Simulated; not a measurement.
A series of runs on BiTeBr (2H monolayer (Janus)).

The cell holds 3 atoms: 1 Bi, 1 Te and 1 Br. Cell: a = 4.228 Å, b = 4.228 Å, c = 30.900 Å, α = 90.0°, β = 90.0°, γ = 120.0°. Vacuum lies along c.

```
Bi Te Br
1.0
     4.22837    0.00000    0.00000
    -2.11419    3.66188    0.00000
     0.00000    0.00000   30.90000
Bi Te Br
1 1 1
Direct
  0.33333 0.66667 0.50252
  0.66667 0.33333 0.56231
  0.66667 0.33333 0.43769
```

The structure was relaxed with PBE. The runs that relaxed it are not among those shown. Spin-orbit coupling is left out unless a run names it. PAW set soft_2, made with PBE.

G0W0 on PBE, 6×6×1 mesh, default PAW files, bands and screening cutoff raised together. Program: an electronic-structure code.

| run | 1000 / bands | G0W0 gap (eV) |
| --- | --- | --- |
| 1187 bands, 105 eV | 0.8425 | 2.802 |
| 314 bands, 42 eV | 3.185 | 2.679 |
| 123 bands, 21 eV | 8.13 | 2.597 |

Fit the values against 1000 / bands by a straight line and predict the withheld run, 655 bands, 70 eV (1000 / bands = 1.527). How good is the prediction?

Least squares: the means are x = 4.052 and y = 2.693 eV; Σ(x − x̄)(y − ȳ) = -0.726 and Σ(x − x̄)² = 27.68, so the slope is -0.02622.

G0W0: 2.799 −0.0262 x eV, with an r.m.s. residual of 0.026 eV. It predicts 2.759 eV; the run gave 2.768 eV, a miss of +0.009 eV, 4 % of the range of the series. The prediction is good.

With all rows in place the slope between neighbours lies between -0.05366 and -0.01642, so the series is no line and its intercept is not to be trusted; the two rows nearest to it give 2.844 eV.

Limits: not at the basis limit; coarse mesh for a sheet; no spin-orbit coupling.

Measured cost of this study's runs, whether or not they are used above (G0W0, PBE, BiTeBr, 3 atoms, k-mesh 6×6×1, cutoff 420 eV, contour deformation), all on 8 threads of Arm Neoverse V2, shared host:

| empty bands | screening cutoff | wall time |
| --- | --- | --- |
| 636 | 70 eV | 4.7 min |
| 104 | 21 eV | 16 s |
| 295 | 42 eV | 61 s |
| 1168 | 105 eV | 24 min |

[Paths, hosts, dates, memory and timing lines, banners, echoed tables and standing remarks are left out of the program output.]

[Logs are printed without paths, hosts, clocks, repeated set-up lines and the standing remarks that a program may print on its own settings, such as how far it seeks lower states.]

[Runs of the session that timed out or met a known fault of the program may be left out.]

[Cells called generated may have been cut or substituted from an entry of the Crystallography Open Database or the Materials Project.]

[Hosts, paths, dates, database ids (printed as entryN), source tags and the programs' standing remarks are cut or masked in the printed files.]
